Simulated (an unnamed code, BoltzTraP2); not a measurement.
# Band extrema and thermoelectric coefficients of Ca2TeS (invented, CuAu-ordered zincblende type)

How do electrons and holes move in Ca2TeS (invented, CuAu-ordered zincblende type)? Find the band edges, their curvature and the transport coefficients against doping.

Method: DFT PBE, scalar-relativistic, plane waves, PAW, in the unnamed code.

Most raw output is cut from this account.

### 1. Set-up

The structure is tetragonal, space group P-4m2 (No. 115). The conventional cell has a = 4.842 Å, b = 4.842 Å, c = 6.847 Å, α = 90.00°, β = 90.00°, γ = 90.00°. S has 4 Ca at 2.96 Å nearest. Te has 4 Ca at 2.96 Å nearest. Nearest to Ca lie 2 S at 2.96 Å and 2 Te at 2.96 Å. Farther neighbours and most contacts between anions are not listed.

As a file:

```cif
data_structure
_symmetry_space_group_name_H-M 'P-4m2'
_symmetry_Int_Tables_number 115
_cell_length_a 4.8418
_cell_length_b 4.8418
_cell_length_c 6.8474
_cell_angle_alpha 90.000
_cell_angle_beta 90.000
_cell_angle_gamma 90.000
_cell_volume 160.52
loop_
_atom_site_label
_atom_site_type_symbol
_atom_site_symmetry_multiplicity
_atom_site_Wyckoff_symbol
_atom_site_fract_x
_atom_site_fract_y
_atom_site_fract_z
_atom_site_occupancy
S1 S 1 a 0.00000 0.00000 0.00000 1
Te1 Te 1 c 0.50000 0.50000 0.50000 1
Ca1 Ca 2 g 0.00000 0.50000 0.25000 1
```

### 2. A first look on a coarse mesh

A cheap first run: it tells metal from semiconductor and sets the mesh and the occupations of what follows.

Input file input.yaml:

```yaml
crystal:
  lattice:
    - [4.84182, 0.0, 0.0]
    - [0.0, 4.84182, 0.0]
    - [0.0, 0.0, 6.84737]
  atoms:
    - { symbol: S, position: [0.0, 0.0, 0.0] }
    - { symbol: Te, position: [0.5, 0.5, 0.5] }
    - { symbol: Ca, position: [0.0, 0.5, 0.25] }
    - { symbol: Ca, position: [0.5, 0.0, 0.75] }
kpoints:
  mp_grid: { grid: [4, 4, 4] }
hamiltonian:
  xc: pbe
scf:
  occupations: { method: gaussian, width: 0.1 }
output:
  forces: true
  stress: true
  eigenvalues: true
```

On the command line:

```console
> dft run input.yaml --threads 2 --pin off --max-ram 5120MiB --backend cpu --events-out ev --progress --plain --runs-dir out
```

Run time: 3.8 s. Hardware: 2 threads of Arm Neoverse V1, shared host; peak memory 0.37 GiB; 7.2 s of CPU time.

A gap read on the k-mesh alone can miss the band edges.

This step gave:

- free energy: -11521.8835 eV
- pressure: -1.197 GPa
- energy per atom: -2880.4709 eV
- volume per atom: 40.13 Å³
- VBM k: 0, -0.5, 0
- CBM k: 0, 0, 0
- gap on the ground-state mesh: 3.025 eV
- direct gap on the ground-state mesh: 3.074 eV

Force by atom:

```
atom  x (eV/Å)  y (eV/Å)  z (eV/Å)  size
  S1      0.00      0.00      0.00  0.00
 Te2      0.00      0.00      0.00  0.00
 Ca3      0.00      0.00     -1.37  1.37
 Ca4      0.00      0.00      1.37  1.37
```

The cell starts stretched (-1.2 GPa), and the mesh shows a gap of 3.03 eV.

### 3. Rough relaxation

The start is far from rest, so a rough relaxation on the coarse mesh comes first.

input.yaml: that of step 2 with these lines changed.

```diff
@@ -20 +20,6 @@
   eigenvalues: true
+relax:
+  adjacent_minimum: "off"
+  f_tol: 0.05
+  max_steps: 80
+  cell: { stress_tol: 0.5 }
```

Wall time 20 s (2 threads); peak memory 0.4 GiB; 38 s of CPU time.

Relaxation path:

```
step  energy less that of the first step (eV)  largest force component (eV/Å)  pressure (GPa)  volume (Å³)
   1                                   0.0000                          1.3741           -1.20       160.52
   2                                  -0.3417                          0.2396           -1.42       157.51
   3                                  -0.3875                          0.0866           -0.36       151.13
   4                                  -0.3909                          0.0137           -0.04       149.60
  5*                                  -0.3905                          0.0139           -0.04       149.60
```

Relaxation steps marked * repeat the geometry before them on a plane-wave basis chosen anew for their cell, so energy and pressure can jump there.

Forces are held to the 8 operations that the run works with; a distortion that breaks them can't arise in this run.

```
conventional cell, symmetrised  before  after  change
                         a (Å)   4.842  4.728  -2.3 %
                         b (Å)   4.842  4.728  -2.3 %
                         c (Å)   6.847  6.691  -2.3 %
              volume (Å³/atom)   40.13  37.40  -6.8 %
```

The atoms that moved most (Å, as changes of fractional coordinates times the final cell):

```
atom     dx     dy      dz  length
 Ca3  0.000  0.000  -0.238   0.238
 Ca4  0.000  0.000   0.238   0.238
```

Numbers from this step:

* free energy: -11522.2740 eV
* pressure: -0.04279 GPa
* energy per atom: -2880.5685 eV
* volume per atom: 37.40 Å³
* gap on the ground-state mesh: 2.118 eV
* direct gap on the ground-state mesh: 2.244 eV

The relaxation ends with a largest force component of 0.014 eV/Å and a pressure of -0.04 GPa.

### 4. Relaxation

Gaps and masses hang on the geometry, which is therefore relaxed at this level first.

Input file input.yaml:

```yaml
crystal:
  lattice:
    - [4.7283776416, 0.0, 0.0]
    - [0.0, 4.7283776416, 0.0]
    - [0.0, 0.0, 6.6911086134]
  atoms:
    - { symbol: S, position: [0.0, 0.0, 0.0] }
    - { symbol: Te, position: [0.5, 0.5, 0.5] }
    - { symbol: Ca, position: [0.0, 0.5, 0.2144024081] }
    - { symbol: Ca, position: [0.5, 0.0, 0.7855975919] }
kpoints:
  mp_grid: { grid: [6, 6, 4] }
hamiltonian:
  xc: pbe
scf:
  occupations: { method: gaussian, width: 0.02 }
output:
  forces: true
  stress: true
  eigenvalues: true
  write_density: true
  write_potential: true
  elf: true
  volumetric_format: npy
relax:
  adjacent_minimum: "off"
  f_tol: 0.005
  max_steps: 80
  cell: { stress_tol: 0.05 }
```

It took 38 s on 2 threads; peak memory 0.43 GiB; 74 s of CPU time.

Step by step:

```
step  energy less that of the first step (eV)  largest force component (eV/Å)  pressure (GPa)  volume (Å³)
   1                                   0.0000                          0.0120           -0.05       149.60
   2                                  -0.0002                          0.0140            0.01       149.34
   3                                  -0.0003                          0.0092            0.03       149.24
   4                                  -0.0008                          0.0012            0.03       149.13
   5                                  -0.0008                          0.0011            0.01       149.17
  6*                                  -0.0008                          0.0011            0.01       149.17
```

Relaxation steps marked * repeat the geometry before them on a plane-wave basis chosen anew for their cell, so energy and pressure can jump there.

The run keeps the 8 symmetry operations that it works with, so distortions that break them were not tested.

```
conventional cell, symmetrised  before  after  change
                         a (Å)   4.728  4.768  +0.8 %
                         b (Å)   4.728  4.768  +0.8 %
                         c (Å)   6.691  6.560  -2.0 %
              volume (Å³/atom)   37.40  37.29  -0.3 %
```

This step gave:

- free energy: -11522.2766 eV
- pressure: 0.009819 GPa
- energy per atom: -2880.5691 eV
- volume per atom: 37.29 Å³
- gap on the ground-state mesh: 2.199 eV
- direct gap on the ground-state mesh: 2.315 eV

Electrostatic potential energy in the ac plane at fractional y = 0.000, with atoms of S and Ca within 0.2 Å of it. With pseudopotentials it is smooth inside the atoms' cores, unlike the true potential.

Values in eV, 19 rows by 14 columns, each cell a mean:
```
-28 -31 -14   3   4   2  -1  -2   0   3   4  -2 -23 -31
-26 -17  -3   4   1  -7 -17 -21 -13  -3   3   2  -8 -22
 -2   1   4   3  -4 -22 -37 -39 -33 -14   0   4   3  -1
  7   7   6   2  -9 -32 -41 -41 -39 -23  -2   4   7   7
  8   8   6   3  -7 -29 -41 -41 -38 -20  -2   4   7   8
  8   8   6   4  -2 -15 -29 -33 -24  -9   1   5   7   8
  8   8   7   5   2  -2  -8 -10  -5   0   4   6   7   8
  8   8   8   7   5   4   2   2   3   4   6   7   8   8
  8   8   8   8   7   7   6   6   6   7   7   8   8   8
  8   8   8   8   8   8   8   8   8   8   8   8   8   8
  8   8   8   9   9   9   9   9   9   9   9   9   8   8
  8   8   8   9   9   9   9   9   9   9   9   9   8   8
  8   8   9   9   9   9   9   9   9   9   9   9   8   8
  8   8   9   9   9   9   9   9   9   9   9   9   9   8
  8   8   9   9   9   9   9   9   9   9   9   9   8   8
  4   5   7   9   9   9   9   8   9   9   9   8   7   5
-16  -8   2   7   8   8   8   8   8   8   8   6  -1 -12
-31 -28  -9   5   7   7   7   7   7   7   7   1 -17 -31
-22 -31 -18   3   6   6   4   4   5   6   6  -3 -27 -28
```
Columns run along a (4.8 Å; values clipped at the 3rd and 97th percentile), rows up along c (6.6 Å). Atoms in or near the plane, at fractional coordinates: S at (0.00, 0.00), Ca at (0.50, 0.79).

ELF in the ac plane at fractional y = 0.000, with atoms of S and Ca within 0.2 Å of it. It is the smooth field of the valence electrons, not physical close to the nuclei.

Values, 19 rows by 14 columns, each cell a mean:
```
0.24 0.63 0.86 0.80 0.36 0.09 0.17 0.23 0.12 0.14 0.58 0.85 0.81 0.44
0.76 0.85 0.86 0.60 0.17 0.34 0.67 0.74 0.56 0.22 0.30 0.77 0.87 0.81
0.86 0.85 0.75 0.30 0.25 0.69 0.84 0.85 0.81 0.53 0.15 0.52 0.82 0.86
0.78 0.74 0.48 0.11 0.44 0.82 0.82 0.77 0.84 0.74 0.20 0.23 0.63 0.77
0.56 0.45 0.18 0.05 0.48 0.84 0.84 0.81 0.86 0.76 0.22 0.07 0.30 0.52
0.23 0.15 0.05 0.03 0.28 0.69 0.82 0.83 0.79 0.56 0.11 0.02 0.09 0.20
0.05 0.03 0.01 0.01 0.06 0.24 0.44 0.49 0.37 0.15 0.02 0.01 0.02 0.04
0.01 0.01 0.01 0.01 0.02 0.03 0.04 0.05 0.03 0.02 0.02 0.01 0.01 0.01
0.01 0.01 0.02 0.02 0.03 0.03 0.04 0.04 0.04 0.03 0.03 0.02 0.01 0.01
0.01 0.01 0.02 0.03 0.04 0.05 0.05 0.05 0.05 0.04 0.03 0.02 0.01 0.01
0.01 0.01 0.01 0.02 0.03 0.04 0.05 0.05 0.04 0.04 0.03 0.02 0.01 0.01
0.02 0.02 0.02 0.02 0.02 0.03 0.03 0.03 0.03 0.03 0.02 0.02 0.02 0.02
0.13 0.09 0.05 0.02 0.02 0.02 0.02 0.02 0.02 0.02 0.02 0.03 0.06 0.11
0.42 0.35 0.21 0.08 0.03 0.02 0.01 0.01 0.01 0.02 0.04 0.13 0.26 0.39
0.70 0.65 0.51 0.28 0.10 0.03 0.01 0.01 0.02 0.05 0.16 0.38 0.57 0.68
0.84 0.81 0.73 0.56 0.30 0.10 0.02 0.01 0.04 0.17 0.42 0.65 0.77 0.83
0.84 0.85 0.82 0.71 0.50 0.22 0.04 0.02 0.09 0.33 0.61 0.77 0.83 0.85
0.49 0.71 0.83 0.79 0.62 0.28 0.05 0.02 0.11 0.43 0.71 0.82 0.81 0.61
0.04 0.46 0.83 0.83 0.60 0.19 0.03 0.02 0.06 0.34 0.74 0.85 0.74 0.22
```
Columns run along a (4.8 Å), rows up along c (6.6 Å). Atoms in or near the plane, at fractional coordinates: S at (0.00, 0.00), Ca at (0.50, 0.79).

Valence density in the ac plane at fractional y = 0.000, with atoms of S and Ca within 0.2 Å of it. It is the smooth field of the valence electrons, not physical close to the nuclei.

Ten steps, logarithmic in the rise over the least value, from '0' (0.0 e/Å³) to '9' (6.5 e/Å³), each cell a mean:
```
56542222223565
65533466533456
54334689853344
32224899963222
11114799862111
00013578741000
00001344320000
00000111100000
00000000000000
00000000000000
00000000000000
00000000000000
00000000000000
10000000000001
22100000000112
43210000001233
55421000012345
56532100012456
35542100113565
```
Columns run along a (4.8 Å), rows up along c (6.6 Å). Atoms in or near the plane, at fractional coordinates: S at (0.00, 0.00), Ca at (0.50, 0.79).

### 5. Tight relaxation

The runs that follow take small differences, which need a base closer to rest than an ordinary relaxation gives.

Input file input.yaml:

```yaml
crystal:
  lattice:
    - [4.7684810018, 0.0, 0.0]
    - [0.0, 4.7684810018, 0.0]
    - [0.0, 0.0, 6.5604514368]
  atoms:
    - { symbol: S, position: [0.0, 0.0, 0.0] }
    - { symbol: Te, position: [0.5, 0.5, 0.5] }
    - { symbol: Ca, position: [0.0, 0.5, 0.2130440307] }
    - { symbol: Ca, position: [0.5, 0.0, 0.7869559693] }
kpoints:
  mp_grid: { grid: [6, 6, 4] }
hamiltonian:
  xc: pbe
scf:
  occupations: { method: fixed }
output:
  forces: true
  stress: true
  eigenvalues: true
relax:
  adjacent_minimum: "off"
  f_tol: 0.001
  max_steps: 60
  cell: { stress_tol: 0.01 }
```

The job ended after 18 s (2 threads; peak memory 0.42 GiB; 36 s of CPU time).

Little changed from the start: no atom moved by 0.005 Å and no cell edge by 0.1 %.

This step gave:

| Quantity | Value |
| --- | --- |
| pressure | -9.06e-4 GPa |
| energy per atom | -2880.5692 eV |
| volume per atom | 37.31 Å³ |
| gap on the ground-state mesh | 2.201 eV |
| direct gap on the ground-state mesh | 2.317 eV |

### 6. Band mesh and path

A mesh of 12×12×10 points at fixed density shows where the extrema lie and feeds the interpolation.

Input file input.yaml:

```yaml
crystal:
  lattice:
    - [4.7693155923, 0.0, 0.0]
    - [0.0, 4.7693155923, 0.0]
    - [0.0, 0.0, 6.5604298346]
  atoms:
    - { symbol: S, position: [0.0, 0.0, 0.0] }
    - { symbol: Te, position: [0.5, 0.5, 0.5] }
    - { symbol: Ca, position: [0.0, 0.5, 0.2130866902] }
    - { symbol: Ca, position: [0.5, 0.0, 0.7869133098] }
kpoints:
  mp_grid: { grid: [6, 6, 4] }
  band_path:
    path:
      - [[0.0, 0.0, 0.0], [0.0, 0.5, 0.0], [0.5, 0.5, 0.0], [0.0, 0.0, 0.0], [0.0, 0.0, 0.5], [0.0, 0.5, 0.5], [0.5, 0.5, 0.5], [0.0, 0.0, 0.5]]
      - [[0.0, 0.5, 0.0], [0.0, 0.5, 0.5]]
      - [[0.5, 0.5, 0.0], [0.5, 0.5, 0.5]]
    npoints: 8
hamiltonian:
  xc: pbe
scf:
  occupations: { method: gaussian, width: 0.01 }
  n_extra_bands: 10
output:
  eigenvalues: true
  boltztrap: { nscf_kmesh: [12, 12, 10] }
checkpoint:
  read: start.run
  write: ck
  compress: false
  write_wavefunctions: false
  write_every: 100000
```

Run time: 41 s. Hardware: 2 threads; peak memory 0.61 GiB.

This step gave:

| Item | Value |
| --- | --- |
| free energy | -11522.2767 eV |

The electronic bands at the labelled points (eV, zero at the Fermi level of the run; v1 is the highest filled band, c1 the lowest empty one):

```
    point     v4     v3     v2     v1    c1    c2    c3    c4
        Γ  -2.30  -1.73  -1.22  -1.22  1.10  2.23  2.98  3.32
  halfway  -2.30  -1.86  -1.76  -1.16  1.59  2.98  3.00  3.11
        X  -2.29  -2.24  -1.94  -1.10  2.29  2.82  3.09  3.26
  halfway  -2.08  -1.87  -1.78  -1.45  1.70  2.38  3.04  3.27
        M  -1.87  -1.68  -1.68  -1.61  1.43  1.96  3.01  3.01
  halfway  -2.41  -1.72  -1.66  -1.56  1.62  2.58  3.12  3.49
        Γ  -2.30  -1.73  -1.22  -1.22  1.10  2.23  2.98  3.32
  halfway  -2.31  -2.07  -1.23  -1.23  1.66  2.49  3.32  3.39
        Z  -2.31  -2.31  -1.24  -1.24  2.33  2.68  3.48  3.64
  halfway  -2.30  -1.92  -1.58  -1.19  2.73  2.82  3.40  3.41
        R  -2.29  -1.68  -1.66  -1.14  2.90  2.98  3.24  3.33
  halfway  -2.49  -1.70  -1.69  -1.64  2.19  2.79  3.06  3.06
        A  -2.07  -2.07  -1.94  -1.72  1.73  2.26  2.91  2.91
  halfway  -2.44  -1.78  -1.69  -1.48  2.51  3.01  3.07  3.23
        Z  -2.31  -2.31  -1.24  -1.24  2.33  2.68  3.48  3.64
jump to X  -2.29  -2.24  -1.94  -1.10  2.29  2.82  3.09  3.26
  halfway  -2.29  -1.88  -1.78  -1.12  2.54  3.03  3.09  3.26
        R  -2.29  -1.68  -1.66  -1.14  2.90  2.98  3.24  3.33
jump to M  -1.87  -1.68  -1.68  -1.61  1.43  1.96  3.01  3.01
  halfway  -1.90  -1.85  -1.85  -1.67  1.58  2.10  2.95  2.95
        A  -2.07  -2.07  -1.94  -1.72  1.73  2.26  2.91  2.91
```

The path shows an indirect gap of 2.20 eV (valence top at X, conduction bottom at Γ). The least direct gap is 2.32 eV.

### 7. Effective masses

Central differences along 13 directions give the curvature at each extremum. Two step lengths are used, which the caption names.

input.yaml, the sections that differ from step 6:

```yaml
kpoints:
  mp_grid: { grid: [6, 6, 4] }
output:
  eigenvalues: true
  eigenstates:
    kpoints:
      - [0.0, 0.0, 0.0]
      - [0.006072481, 0.0, 0.0]
      - [0.0, 0.006072481, 0.0]
      - [0.0, 0.0, 0.008352999]
      - [0.004293893, 0.004293893, 0.0]
      - [0.004293893, -0.004293893, 0.0]
      - [0.004293893, 0.0, 0.005906462]
      - [0.004293893, 0.0, -0.005906462]
      [... 204 more points cut here ...]
# crystal, hamiltonian, scf, checkpoint: as in step 6
```

Elapsed: 43 s, on 2 threads; peak memory 0.69 GiB; 86 s of CPU time.

This step gave:

- gap: 2.201 eV
- least direct gap at the extrema: 2.317 eV

Principal masses from central differences at 0.008 and 0.03 1/Å; none where several bands meet, where no mass tensor could be fitted or where the gap at the point is too small for a parabola. Band extrema:

```
      band  point    k1    k2  k3  valleys in the zone  degeneracy  E - E_VBM (eV)  direct gap there (eV)  m1 (m_e)  m2 (m_e)  m3 (m_e)  DOS mass of one valley (m_e)  conductivity mass (m_e)  non-parabolicity (1/eV)
conduction      Γ     0     0   0                    1           1           2.201                  2.317     0.311     0.588     0.588                         0.476                    0.454                        -
conduction      M  -0.5  -0.5   0                    1           1           2.531                   3.04      1.17      1.86      1.86                          1.59                     1.56                        -
   valence      X     0  -0.5   0                    2           1               0                  3.389     0.784      5.61       9.7                          3.49                     1.93                        -
   valence      M  -0.5  -0.5   0                    1           1         -0.5098                   3.04      2.03      2.03      3.09                          2.33                     2.29                        -
```

Cartesian directions of the cell. Directional masses, by row:

```
      band  point  branch from the edge  offset from the edge (eV)  m along 100 (m_e)  m along 010 (m_e)  m along 001 (m_e)  m along 110 (m_e)  m along 101 (m_e)  m along 011 (m_e)  m along 111 (m_e)
conduction      Γ                     1                          0              0.588              0.588              0.311              0.588              0.407              0.407              0.454
conduction      M                     1                          0               1.86               1.86               1.18               1.87               1.44               1.44               1.56
   valence      X                     1                          0              0.785               5.63               9.77               1.37               1.45               7.14               1.92
   valence      M                     1                          0               2.01               2.01               3.03               2.02               2.46               2.46                2.3
   valence      M                     2                     0.0736                  -                  -               1.13                  -                  5                  5                5.3
   valence      M                     3                     0.0736                2.1                2.1               1.13               7.43               1.48               1.48                2.6
```

The band alignment (eV, zero at the valence-band maximum):

```
              energy (eV)
conduction Γ         2.20
conduction M         2.53
   valence X         0.00
   valence M        -0.51
   valence M        -0.58
   valence M        -0.58
```

The refined gap is 2.201 eV, within a few meV of the value on the ground-state mesh. Spin–orbit coupling is left out, and with these heavy atoms it can move the edges and change the masses.

(Part 1 of 3 ends here.)

[Launcher and loader lines and one remark on files are left out of these logs.]

[Logs are printed without paths, hosts, clocks, repeated set-up lines and the standing remarks that a program may print on its own settings, such as how far it seeks lower states.]

[Hosts, paths, dates, database ids (printed as entryN), source tags and the programs' standing remarks are cut or masked in the printed files.]
